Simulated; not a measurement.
Rows from a G0W0 calculation on BP (honeycomb multilayer) (G0W0 on PBE, plane waves, PAW; PAW set soft_1; 6×6×1 mesh, 408 empty bands, screening to 65 eV, PAW set soft_1 files), in eV. Spin-orbit coupling is left out.

```tsv
row	Σx	Σc	Vxc	Z
A	-8.63	-2.98	-11.84	0.67
B	-14.08	1.20	-12.69	0.66
C	-6.85	-3.33	-10.39	0.68
D	-7.68	-3.11	-11.04	0.66
E	-13.56	0.66	-12.76	0.66
F	-7.19	-3.49	-10.93	0.65
```

Question: Which rows are filled states and which are empty ones, and how can one tell?

Filled: B and E. Empty: A, C, D and F. The sign of Σc tells: for a filled state bare exchange, which holds its interaction with itself, lies below Vxc (Σx − Vxc is -0.8 eV or lower here) and screening gives part back as a positive Σc. For an empty state Σx lies above Vxc (+3.2 eV or more) and the Coulomb hole leaves Σc negative.

Run time: 1.7 min on 8 threads of Arm Neoverse V1, shared host (G0W0, PBE, BP, 6 atoms, k-mesh 6×6×1, cutoff 420 eV, 408 empty bands, screening cutoff 65 eV, contour deformation).

[Paths, hosts, dates, memory and timing lines, banners, echoed tables and standing remarks are left out of the program output.]

[Logs are printed without paths, hosts, clocks, repeated set-up lines and the standing remarks that a program may print on its own settings, such as how far it seeks lower states.]

[Runs of the session that timed out or met a known fault of the program may be left out.]

[Cells called generated may have been cut or substituted from an entry of the Crystallography Open Database or the Materials Project.]

[Hosts, paths, dates, database ids (printed as entryN), source tags and the programs' standing remarks are cut or masked in the printed files.]
